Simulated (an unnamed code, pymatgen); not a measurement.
# SrVS3: diffraction from a script

Wanted: positions, intensities and indices of the lines of SrVS3. The structure is made up (other elements in a known structure type) and was relaxed with DFT (PBE) in that symmetry; it need not be stable.

Library: pymatgen 2026.9.24; kinematic powder X-ray diffraction, neutral independent atoms without anomalous dispersion, Lorentz-polarisation factor of an unpolarised beam without monochromator.

## Run 1: Cu Kα (mean) X-rays, λ = 1.54184 Å

run.py:

```python
from pymatgen.analysis.diffraction.xrd import XRDCalculator
from pymatgen.core import Lattice, Structure

s = Structure.from_spacegroup(
    "Pm-3m", Lattice.cubic(4.68044),
    ["Sr", "V", "S"],
    [[0.5, 0.5, 0.5],
     [0, 0, 0],
     [0, 0, 0.5]], tol=1e-3)
print(s.composition.formula, "|", len(s), "sites | density %.3f g/cm^3" % s.density)
calc = XRDCalculator(wavelength="CuKa")
pat = calc.get_pattern(s, two_theta_range=(0, 115))
print("two_theta,d_spacing,intensity,reflections")
for tt, d, i, hkls in zip(pat.x, pat.d_hkls, pat.y, pat.hkls):
    if i < 1:
        continue
    print(f"{tt:.3f},{d:.4f},{i:.2f}," + " ".join("(" + " ".join(map(str, h["hkl"])) + ")x%d" % h["multiplicity"] for h in hkls))
```

```console
$ python run.py
```

```text
Sr1 V1 S3 | 5 sites | density 3.802 g/cm^3
two_theta,d_spacing,intensity,reflections
26.940,3.3096,100.00,(1 1 0)x12
33.152,2.7023,66.52,(1 1 1)x8
38.467,2.3402,96.73,(2 0 0)x6
47.589,1.9108,41.95,(2 1 1)x24
55.533,1.6548,61.53,(2 2 0)x12
62.780,1.4801,17.83,(3 1 0)x24
66.225,1.4112,24.70,(3 1 1)x24
69.581,1.3511,20.42,(2 2 2)x8
76.092,1.2509,19.92,(3 2 1)x48
82.424,1.1701,9.72,(4 0 0)x6
88.663,1.1032,10.13,(3 3 0)x12 (4 1 1)x24
91.772,1.0738,11.76,(3 3 1)x24
94.887,1.0466,29.97,(4 2 0)x24
101.169,0.9979,5.49,(3 3 2)x24
107.591,0.9554,27.45,(4 2 2)x24
114.252,0.9179,15.97,(5 1 0)x24 (4 3 1)x48
```

It took 1.3 s on 4 threads of Arm Neoverse V2, with other jobs on the host, peak memory 0.16 GiB.

16 lines are printed; the strongest is 110 at 26.94° (d = 3.310 Å).

**Reading.** The cell of run 1 is cubic, Pm-3m. In the true structure no condition holds for general hkl: the lattice is primitive. The space group sets no further condition on zones or rows. Absences alone leave P23, Pm-3, P432, P-43m and Pm-3m; intensities must choose among them. The listed lines don't settle it: they also obey conditions that the true group lacks (for one, 0kl: k+l=2n), since the lines that break them are weak, overlapped or out of range. Groups such as Pn-3, Pn-3m, P2_13 and P4_232, each with conditions of its own, can't be excluded from this list.

[Logs are printed without paths, hosts, clocks, repeated set-up lines and the standing remarks that a program may print on its own settings, such as how far it seeks lower states.]

[A formula made up here can match a known compound.]
